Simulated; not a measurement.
# Ag2IBr: complex band structure

Wanted: the relaxed cell of Ag2IBr, its band edges and its decay constants. It is built by putting Br for part of the I in the AgI structure of space group P6_3mc, with the volume rescaled by atomic radii. The parent structure comes from the Materials Project.

Calculated with an electronic-structure code; r2SCAN DFT, plane waves, PAW files, in the first sound run; inputs show where later runs differ.

The structure was built from a prototype and need not be the compound's stable phase.

### Step 1. Set-up

It takes space group P3m1 (No. 156, trigonal). Conventional cell: a = 4.568 Å, b = 4.568 Å, c = 7.406 Å, α = 90.00°, β = 90.00°, γ = 120.00°. Nearest to Ag lie 3 Br at 2.79 Å and 1 I at 2.80 Å. Nearest to Ag lie 3 I at 2.79 Å and 1 Br at 2.80 Å. I has 4 Ag at 2.79 to 2.80 Å nearest. Br has 4 Ag at 2.79 to 2.80 Å nearest. It derives from AgI. Br for part of the I in the AgI structure of space group P6_3mc. Farther neighbours and most contacts between anions are not listed.

### Step 2. Relaxing the new crystal

The substituted atoms don't fit the parent's cell, so cell and atoms relax together. A small smearing keeps the run stable in case the gap closes on the way.

File input.yaml:

```yaml
crystal:
  lattice:
    - [4.5679859028, 0.0, 0.0]
    - [-2.2839929514, 3.955991836, 0.0]
    - [0.0, 0.0, 7.405900694]
  atoms:
    - { symbol: Ag, position: [0.3333333333, 0.6666666667, 0.00098414] }
    - { symbol: Ag, position: [0.6666666667, 0.3333333333, 0.50098414] }
    - { symbol: I, position: [0.3333333333, 0.6666666667, 0.37891586] }
    - { symbol: Br, position: [0.6666666667, 0.3333333333, 0.87891586] }
kpoints:
  mp_grid: { grid: [6, 6, 4] }
scf:
  occupations: { method: gaussian, width: 0.03 }
hamiltonian:
  xc: r2scan
output:
  forces: true
  stress: true
relax:
  f_tol: 0.02
  max_steps: 60
  cell: {}
```

On the command line:

```console
$ dft run input.yaml --threads 2 --pin off --max-ram 4096MiB --backend cpu --events-out ev --progress --plain --runs-dir out
```

Numbers of over 12 decimals in the logs are rounded to 6 here.

The program printed:

```text
Engine: dft, aarch64-unknown-linux-gnu
Pseudopotentials: kind: paw
Pseudopotential: Ag, paw, valence charge 19, recommended cutoff 500 eV (meta_gga), Ag.paw
Pseudopotential: I, paw, valence charge 17, recommended cutoff 500 eV (meta_gga), I.paw
Pseudopotential: Br, paw, valence charge 7, recommended cutoff 500 eV (meta_gga), Br.paw
Functional definition: r2SCAN
  parameter k0 = 0.174
  parameter k1 = 0.065
  parameter a1 = 4.9479
  exchange = r2scan_x(k0 = k0, k1 = k1, a1 = a1)
  correlation = r2scan_c
Crystal: 4 atoms, lattice volume = 133.831 Å³
Basis set: ecut = 500 eV, 3405 PW (Γ), exchange–correlation on 144×144×240 points (64 copies of the dense FFT grid, shifted against one another)
Bands: 38, of which v1, the nominal top of the filled ones, is band 31 counted from 1 (30 counted from 0)
Symmetry: 6 space group operations
Space group: P3m1 (ITA 156), of the structure as read, at distance tolerance 5.1e-5 Å
k-points: 24 of 144 (time reversal used)
Non-local potential: Ag, projectors of the file, l = 0: 3, l = 1: 2, l = 2: 2, l = 3: 1
Non-local potential: I, projectors of the file, l = 0: 2, l = 1: 2, l = 2: 2, l = 3: 2
Non-local potential: Br, projectors of the file, l = 0: 2, l = 1: 2, l = 2: 2
PAW form: soft (Blöchl's): semilocal exchange-correlation on the pseudo side does not see the compensation charge
PAW frozen core: Ag, regenerated for the run's functional (the file was generated under x = pbe(κ = 0.804, μ = 0.219515), c = pbe(β = 0.066725))
PAW frozen core: I, regenerated for the run's functional (the file was generated under x = pbe(κ = 0.804, μ = 0.219515), c = pbe(β = 0.066725))
PAW frozen core: Br, regenerated for the run's functional (the file was generated under x = pbe(κ = 0.804, μ = 0.219515), c = pbe(β = 0.066725))
PAW one-centre angular grid: Ag, 590 points (default); XC on 160 Gauss nodes
PAW one-centre angular grid: I, 590 points (default); XC on 160 Gauss nodes
PAW one-centre angular grid: Br, 302 points (default); XC on 160 Gauss nodes
Initial density: superposition of atomic densities (neutral atoms: chi_scale 0, normalization atom), corrected by the library's trained network
Initial wavefunctions: pseudopotential atomic-orbital guess
Functional: x = r2scan, c = r2scan; τ floored in thin density (d = 2e-4 eV/Å³)
SCF iter   1: F=—  HF=-25530.198771 eV  |F-HF|=—  |Δ(HF+E_count)|=         —  Δρ=6.05e-3  dr2=4.31e-2  dr2_τ=8.96e-3  ethr=1.77e-3  ⟨swp⟩=7.6  Hψ=4190  notcnv=0  defer=2
preconditioner: auto → Resta (q_TF=auto, 2.400 Å⁻¹)  ε∞=4.6  [insulator: Δε(μ)=1.632 eV  Ē_g=10.104 eV  σ=0.030 eV  W_gap=1.00  n_scr=34 (ndim 8)  ℏωp=19.3 eV  f_vac=0.220  D(μ)=0.00/eV (n_scr^D=0)  ε∞_Penn≈4.6]
SCF iter   2: F=—  HF=-25530.197387 eV  |F-HF|=—  |Δ(HF+E_count)|=   1.38e-3  Δρ=2.78e-3  dr2=4.74e-3  dr2_τ=1.28e-3  ethr=6.96e-5  ⟨swp⟩=3.0  Hψ=1702  notcnv=0  defer=52
SCF iter   3: F=—  HF=-25530.198530 eV  |F-HF|=—  |Δ(HF+E_count)|=   1.14e-3  Δρ=1.12e-3  dr2=1.02e-3  dr2_τ=6.81e-5  ethr=7.64e-6  ⟨swp⟩=2.5  Hψ=1392  notcnv=0  defer=28
automatic band count: iteration 3 solves 37 bands in place of 38: the levels show a gap, and the empty bands left out lie too high to hold charge; the band table lists the bands solved (type scf.n_extra_bands for more)
SCF iter   4: F=—  HF=-25530.198894 eV  |F-HF|=—  |Δ(HF+E_count)|=   3.64e-4  Δρ=1.74e-4  dr2=5.79e-5  dr2_τ=2.49e-6  ethr=1.64e-6  ⟨swp⟩=2.0  Hψ=1272  notcnv=0  defer=28
SCF iter   5: F=—  HF=-25530.198865 eV  |F-HF|=—  |Δ(HF+E_count)|=   2.86e-5  Δρ=6.03e-5  dr2=8.53e-6  dr2_τ=1.73e-7  ethr=9.34e-8  ⟨swp⟩=2.0  Hψ=1282  notcnv=0  defer=28
SCF iter   6: F=—  HF=-25530.198869 eV  |F-HF|=—  |Δ(HF+E_count)|=   3.87e-6  Δρ=2.65e-5  dr2=1.01e-6  dr2_τ=5.51e-8  ethr=1.38e-8  ⟨swp⟩=2.0  Hψ=1268  notcnv=0  defer=28
SCF iter   7: F=—  HF=-25530.198869 eV  |F-HF|=—  |Δ(HF+E_count)|=   1.75e-7  Δρ=1.27e-5  dr2=2.55e-7  dr2_τ=1.35e-8  ethr=1.62e-9  ⟨swp⟩=2.0  Hψ=1580  notcnv=0  defer=28
SCF iter   8: F=-25530.198869 eV  HF=-25530.198869 eV  |F-HF|=3.55e-9  |Δ(HF+E_count)|=   1.84e-8  Δρ=2.71e-6  dr2=1.47e-8  dr2_τ=5.30e-10  ethr=1.61e-10  ⟨swp⟩=5.1  Hψ=3129  notcnv=0
SCF 1 converged in 8 iterations: F = -25530.198869 eV  dr2 = 1.47e-8
  greatest PAW one-centre occupation: 1.002 electrons in one spin orbital (limit 2), on the Ag atom at site 0 (counted from 0), in its partial waves of l = 1
relax step   1: F+E_penalty+E_count = -25530.19886949 eV  Δ(F+E_penalty+E_count) = +0.000e0 eV  max|allowed force component| = 2.202e-1 eV/Å  Δτ_max = 0.0000 Å  P = -0.241 GPa  Ω = 133.831 Å³  (8 SCF iters, dr2 threshold 1.00e-7 eV, accepted)
Crystal: 4 atoms, lattice volume = 132.564 Å³
Basis set: ecut = 500 eV, 3393 PW (Γ), exchange–correlation on 144×144×240 points (64 copies of the dense FFT grid, shifted against one another)
Initial density: handed on by an earlier stage of this run
Initial wavefunctions: those handed on with the density
iter 1 solved again at ethr=1.23e-4 eV; its pass at ethr=3.10e-3 eV (dr2=7.62e-2 eV) is discarded
SCF iter   1: F=—  HF=-25529.604765 eV  |F-HF|=—  |Δ(HF+E_count)|=         —  Δρ=5.94e-3  dr2=7.99e-2  dr2_τ=1.47e0  ethr=1.23e-4  ⟨swp⟩=1.7  Hψ=4005  notcnv=0
automatic band count: iteration 1 solves 36 bands in place of 38: the levels show a gap, and the empty bands left out lie too high to hold charge; the band table lists the bands solved (type scf.n_extra_bands for more)
preconditioner: auto → Resta (q_TF=auto, 2.404 Å⁻¹)  ε∞=5.3  [insulator: Δε(μ)=1.574 eV  Ē_g=9.373 eV  σ=0.030 eV  W_gap=1.00  n_scr=34 (ndim 8)  ℏωp=19.4 eV  f_vac=0.216  D(μ)=0.00/eV (n_scr^D=0)  ε∞_Penn≈5.3]
SCF iter   2: F=—  HF=-25530.218792 eV  |F-HF|=—  |Δ(HF+E_count)|=   6.14e-1  Δρ=2.09e-3  dr2=4.40e-3  dr2_τ=1.02e-3  ethr=1.23e-4  ⟨swp⟩=3.5  Hψ=1875  notcnv=0
SCF iter   3: F=—  HF=-25530.218611 eV  |F-HF|=—  |Δ(HF+E_count)|=   1.81e-4  Δρ=8.43e-4  dr2=7.51e-4  dr2_τ=1.06e-4  ethr=7.10e-6  ⟨swp⟩=2.2  Hψ=1466  notcnv=0
SCF iter   4: F=—  HF=-25530.218658 eV  |F-HF|=—  |Δ(HF+E_count)|=   4.71e-5  Δρ=3.27e-4  dr2=1.72e-4  dr2_τ=9.12e-6  ethr=1.21e-6  ⟨swp⟩=2.0  Hψ=1230  notcnv=0
SCF iter   5: F=—  HF=-25530.218592 eV  |F-HF|=—  |Δ(HF+E_count)|=   6.57e-5  Δρ=1.11e-4  dr2=3.66e-5  dr2_τ=1.43e-6  ethr=2.77e-7  ⟨swp⟩=2.1  Hψ=1231  notcnv=0
SCF iter   6: F=—  HF=-25530.218589 eV  |F-HF|=—  |Δ(HF+E_count)|=   3.10e-6  Δρ=5.87e-5  dr2=7.90e-6  dr2_τ=1.62e-7  ethr=5.91e-8  ⟨swp⟩=2.1  Hψ=1175  notcnv=0
SCF iter   7: F=-25530.218589 eV  HF=-25530.218589 eV  |F-HF|=1.19e-7  |Δ(HF+E_count)|=   9.95e-8  Δρ=1.23e-5  dr2=2.15e-7  dr2_τ=1.48e-8  ethr=6.45e-10  ⟨swp⟩=4.6  Hψ=3916  notcnv=0
SCF 2 converged in 7 iterations: F = -25530.218589 eV  dr2 = 2.15e-7
relax step   2: F+E_penalty+E_count = -25530.21858906 eV  Δ(F+E_penalty+E_count) = -1.972e-2 eV  max|allowed force component| = 3.444e-2 eV/Å  Δτ_max = 0.0736 Å  P = -0.097 GPa  Ω = 132.564 Å³  energy of the carried Pulay correction = +2.772e-4 eV  (7 SCF iters, dr2 threshold 4.00e-7 eV, accepted)
Crystal: 4 atoms, lattice volume = 131.879 Å³
Basis set: ecut = 500 eV, 3381 PW (Γ), exchange–correlation on 144×144×240 points (64 copies of the dense FFT grid, shifted against one another)
iter 1 solved again at ethr=7.56e-6 eV; its pass at ethr=3.10e-3 eV (dr2=4.69e-3 eV) is discarded
SCF iter   1: F=—  HF=-25530.181922 eV  |F-HF|=—  |Δ(HF+E_count)|=         —  Δρ=1.45e-3  dr2=5.36e-3  dr2_τ=7.00e-2  ethr=7.56e-6  ⟨swp⟩=2.0  Hψ=4012  notcnv=0
automatic band count: iteration 1 solves 36 bands in place of 38: the levels show a gap, and the empty bands left out lie too high to hold charge; the band table lists the bands solved (type scf.n_extra_bands for more)
preconditioner: auto → Resta (q_TF=auto, 2.406 Å⁻¹)  ε∞=5.3  [insulator: Δε(μ)=1.541 eV  Ē_g=9.389 eV  σ=0.030 eV  W_gap=1.00  n_scr=34 (ndim 8)  ℏωp=19.4 eV  f_vac=0.214  D(μ)=0.00/eV (n_scr^D=0)  ε∞_Penn≈5.3]
SCF iter   2: F=—  HF=-25530.219501 eV  |F-HF|=—  |Δ(HF+E_count)|=   3.76e-2  Δρ=4.58e-4  dr2=2.23e-4  dr2_τ=5.78e-5  ethr=7.56e-6  ⟨swp⟩=2.8  Hψ=1774  notcnv=0
SCF iter   3: F=—  HF=-25530.219518 eV  |F-HF|=—  |Δ(HF+E_count)|=   1.72e-5  Δρ=2.05e-4  dr2=4.43e-5  dr2_τ=5.77e-6  ethr=3.60e-7  ⟨swp⟩=2.7  Hψ=1664  notcnv=0
SCF iter   4: F=—  HF=-25530.219454 eV  |F-HF|=—  |Δ(HF+E_count)|=   6.42e-5  Δρ=6.11e-5  dr2=9.09e-6  dr2_τ=3.05e-7  ethr=7.14e-8  ⟨swp⟩=2.5  Hψ=1385  notcnv=0
SCF iter   5: F=—  HF=-25530.219454 eV  |F-HF|=—  |Δ(HF+E_count)|=   2.60e-8  Δρ=3.14e-5  dr2=1.96e-6  dr2_τ=9.31e-8  ethr=1.47e-8  ⟨swp⟩=2.0  Hψ=1185  notcnv=0
SCF iter   6: F=—  HF=-25530.219454 eV  |F-HF|=—  |Δ(HF+E_count)|=   1.10e-7  Δρ=1.46e-5  dr2=4.15e-7  dr2_τ=1.09e-8  ethr=3.17e-9  ⟨swp⟩=2.1  Hψ=1239  notcnv=0
SCF iter   7: F=-25530.219454 eV  HF=-25530.219454 eV  |F-HF|=2.25e-9  |Δ(HF+E_count)|=   8.04e-9  Δρ=3.74e-6  dr2=1.85e-8  dr2_τ=1.53e-9  ethr=1.20e-10  ⟨swp⟩=4.0  Hψ=3786  notcnv=0
SCF 3 converged in 7 iterations: F = -25530.219454 eV  dr2 = 1.85e-8
relax step   3: F+E_penalty+E_count = -25530.21945388 eV  Δ(F+E_penalty+E_count) = -8.648e-4 eV  max|allowed force component| = 1.562e-2 eV/Å  Δτ_max = 0.0159 Å  P = +0.032 GPa  Ω = 131.879 Å³  energy of the carried Pulay correction = +4.281e-4 eV  (7 SCF iters, dr2 threshold 7.41e-8 eV, accepted)
Basis set: ecut = 500 eV, 3381 PW (Γ), exchange–correlation on 144×144×216 points (64 copies of the dense FFT grid, shifted against one another)
Initial wavefunctions: pseudopotential atomic-orbital guess (no wavefunctions were taken with the density)
iter 1 solved again at ethr=4.11e-7 eV; its pass at ethr=3.10e-3 eV (dr2=2.55e-4 eV) is discarded
SCF iter   1: F=—  HF=-25530.219050 eV  |F-HF|=—  |Δ(HF+E_count)|=         —  Δρ=2.43e-5  dr2=1.29e-7  dr2_τ=8.32e-7  ethr=4.11e-7  ⟨swp⟩=4.0  Hψ=6480  notcnv=0
eigensolver tolerance schedule: the retry pair's looser diagonalisation over-reported the residual by 1980.25 of it (diagonalisation noise at 0.36 of the residual, at the tolerance the schedule requests for it); recorded, not acted on — ethr = c·dr2/N_el stays at c = 1.0e-1
preconditioner: auto → Resta (q_TF=auto, 2.406 Å⁻¹)  ε∞=4.7  [insulator: Δε(μ)=1.539 eV  Ē_g=10.068 eV  σ=0.030 eV  W_gap=1.00  n_scr=34 (ndim 8)  ℏωp=19.4 eV  f_vac=0.214  D(μ)=0.00/eV (n_scr^D=0)  ε∞_Penn≈4.7]
SCF iter   2: F=—  HF=-25530.219041 eV  |F-HF|=—  |Δ(HF+E_count)|=   9.33e-6  Δρ=1.21e-5  dr2=3.07e-8  dr2_τ=3.21e-8  ethr=2.07e-10  ⟨swp⟩=3.1  Hψ=2075  notcnv=0
SCF iter   3: F=—  HF=-25530.219041 eV  |F-HF|=—  |Δ(HF+E_count)|=   6.54e-8  Δρ=2.03e-6  dr2=2.79e-9  dr2_τ=1.29e-9  ethr=4.95e-11  ⟨swp⟩=2.0  Hψ=1332  notcnv=0
SCF iter   4: F=—  HF=-25530.219041 eV  |F-HF|=—  |Δ(HF+E_count)|=   2.02e-9  Δρ=4.68e-7  dr2=6.55e-10  dr2_τ=2.10e-11  ethr=4.49e-12  ⟨swp⟩=2.0  Hψ=1321  notcnv=0
SCF iter   5: F=—  HF=-25530.219041 eV  |F-HF|=—  |Δ(HF+E_count)|=  2.36e-10  Δρ=2.68e-7  dr2=1.44e-10  dr2_τ=7.85e-12  ethr=1.06e-12  ⟨swp⟩=2.0  Hψ=1265  notcnv=0
SCF iter   6: F=-25530.219041 eV  HF=-25530.219041 eV  |F-HF|=1.46e-11  |Δ(HF+E_count)|=  1.09e-11  Δρ=1.13e-7  dr2=1.77e-11  dr2_τ=1.70e-12  ethr=1.00e-12  ⟨swp⟩=5.0  Hψ=3338  notcnv=0
SCF 4 converged in 6 iterations: F = -25530.219041 eV  dr2 = 1.77e-11
relax step   4: F+E_penalty+E_count = -25530.21904072 eV  Δ(F+E_penalty+E_count) = +4.132e-4 eV  max|allowed force component| = 1.563e-2 eV/Å  Δτ_max = 0.0000 Å  P = +0.030 GPa  Ω = 131.879 Å³  stress off target by 4.36e-2 GPa  SCF on the basis re-selected at this cell (its energy is not comparable with the rows above)  (6 SCF iters)
basis re-selected at this cell: Δ(F+E_penalty+E_count) = +4.132e-4 eV, ΔP = -0.003 GPa vs the last step (what re-selecting the basis moved, of the pressure what is left beyond the Pulay correction that the steps carried, after the strain that the cell walked since its last selection, with what the two solves' SCF thresholds leave and, on support functions, any second-order correction that the steps lacked; it is no measure of the basis error at this ecutwfc). The dense FFT grid was sized anew with the basis: this SCF ran on 36×36×54 points, the steps before it on 36×36×60, so part of this shift can come from that change (see relax.cell in the input reference). [rest of the remark cut]
SCF converged after 6 iterations
Free energy (F): -25530.219041 eV
Harris-Foulkes:  -25530.219041 eV  (|F-HF|=1.46e-11)
Internal energy: -25530.219041 eV  (E = F + TS)
E sigma→0 (E₀):  -25530.219041 eV
Fermi energy:    6.211522 eV
--- Per-component energies (eV) ---
  E_band       = -1295.635767
  E_kinetic    = 1379.018940
  E_local      = -9628.141246  (includes V_loc(G=0)·N_el)
  E_nonlocal   = 148.716059
  E_hartree    = 4415.197805
  E_xc         = -724.242123
  E_vxc        = -774.114824  (∫ρ·V_xc dr)
  E_paw        = -14960.414336  (= ΣΔE_a)
  E_vpaw       = -1303.062563  (= ΣTr[D̂ρ^β])
  E_aug_tail   = 0.000090  (compensation charges beyond the density's cutoff)
  E_vtau       = 51.552295  (kinetic-family band-sum trace: ∫τ·v_τ [+ j·A + Jᵃ·Aᵃ] dr)
  E_ewald      = -6159.250469
  E_core_change = -1.103762  (= ΣΔE_core)
  E_smearing   = -0.000000  (= −TS)
  E_closure    = 0.000000  (closes the sum)
  Σ components = -25530.219041   (vs F -25530.219041, Δ=0.00e0)
--- Forces (eV/Å), atoms counted from 1 ---
  atom   1  Ag     0.00000000    -0.00000000    -0.00852076
  atom   2  Ag    -0.00000000     0.00000000    -0.00094714
  atom   3  I      0.00000000    -0.00000000     0.01561991
  atom   4  Br    -0.00000000     0.00000000    -0.00619653
  max |Σ_I F_I| component: 4.45e-5 eV/Å
--- Stress (GPa, compression-positive) ---
        0.023032       0.000000       0.000000
        0.000000       0.023032      -0.000000
       -0.000000      -0.000000       0.043609
  P = ⅓ Tr σ = 0.0299 GPa (0.299 kbar)
--- Relaxed structure (3 steps of the walk, 3 accepted, 1 SCFs on fresh bases) ---
  F+E_penalty+E_count = -25530.21904072 eV   max|allowed force component| = 1.563e-2 eV/Å   (the final SCF, on the basis selected at the relaxed cell)
  cell:  # Å, volume = 131.8790 Å³
    - [4.553250, 0.0, -3.863090790554827e-18]
    - [-2.276625, 3.943230, 1.9315453952774116e-18]
    - [-6.263081229968772e-18, 0, 7.345173]
  atoms:
    - { symbol: Ag, position: [0.333333, 0.666667, -0.011089] }
    - { symbol: Ag, position: [0.666667, 0.333333, 0.513022] }
    - { symbol: I, position: [0.333333, 0.666667, 0.375123] }
    - { symbol: Br, position: [0.666667, 0.333333, 0.882744] }
```

It took 35 s on 2 threads of Arm Neoverse V2, shared host; peak memory 0.72 GiB.

The steps of the relaxation:

```
step  energy less that of the first step (eV)  largest force component (eV/Å)  pressure (GPa)  volume (Å³)
   1                                   0.0000                          0.2202           -0.24       133.83
   2                                  -0.0197                          0.0344           -0.10       132.56
   3                                  -0.0206                          0.0156            0.03       131.88
  4*                                  -0.0202                          0.0156            0.03       131.88
```

Relaxation steps marked * repeat the geometry before them on a plane-wave basis chosen anew for their cell, so energy and pressure can jump there.

Forces are held to the 6 operations that the run works with; a distortion that breaks them can't arise in this run.

```
conventional cell, symmetrised  before  after  change
                         a (Å)   4.568  4.553  -0.3 %
                         b (Å)   4.568  4.553  -0.3 %
                         c (Å)   7.406  7.345  -0.8 %
              volume (Å³/atom)   33.46  32.97  -1.5 %
```

The atoms that moved most (Å, as changes of fractional coordinates times the final cell):

```
atom     dx     dy      dz  length
 Ag1  0.000  0.000  -0.089   0.089
 Ag2  0.000  0.000   0.088   0.088
 Br4  0.000  0.000   0.028   0.028
  I3  0.000  0.000  -0.028   0.028
```

Final coordinates:

```xyz
4
Lattice="4.5532 0.0000 0.0000 -2.2766 3.9432 0.0000 0.0000 0.0000 7.3452" Properties=species:S:1:pos:R:3 pbc="T T T"
Ag    0.0000    2.6288   -0.0815
Ag    2.2766    1.3144    3.7682
I     0.0000    2.6288    2.7553
Br    2.2766    1.3144    6.4839
```

This step gave:

- free energy: -25530.2190 eV
- Fermi energy: 6.212 eV
- pressure: 0.02989 GPa

The largest force component on a free atom ends at 0.016 eV/Å.

(Continued in part 2 of 4.)

[Logs are printed without paths, hosts, clocks, repeated set-up lines and the standing remarks that a program may print on its own settings, such as how far it seeks lower states.]

[Hosts, paths, dates, database ids (printed as entryN), source tags and the programs' standing remarks are cut or masked in the printed files.]
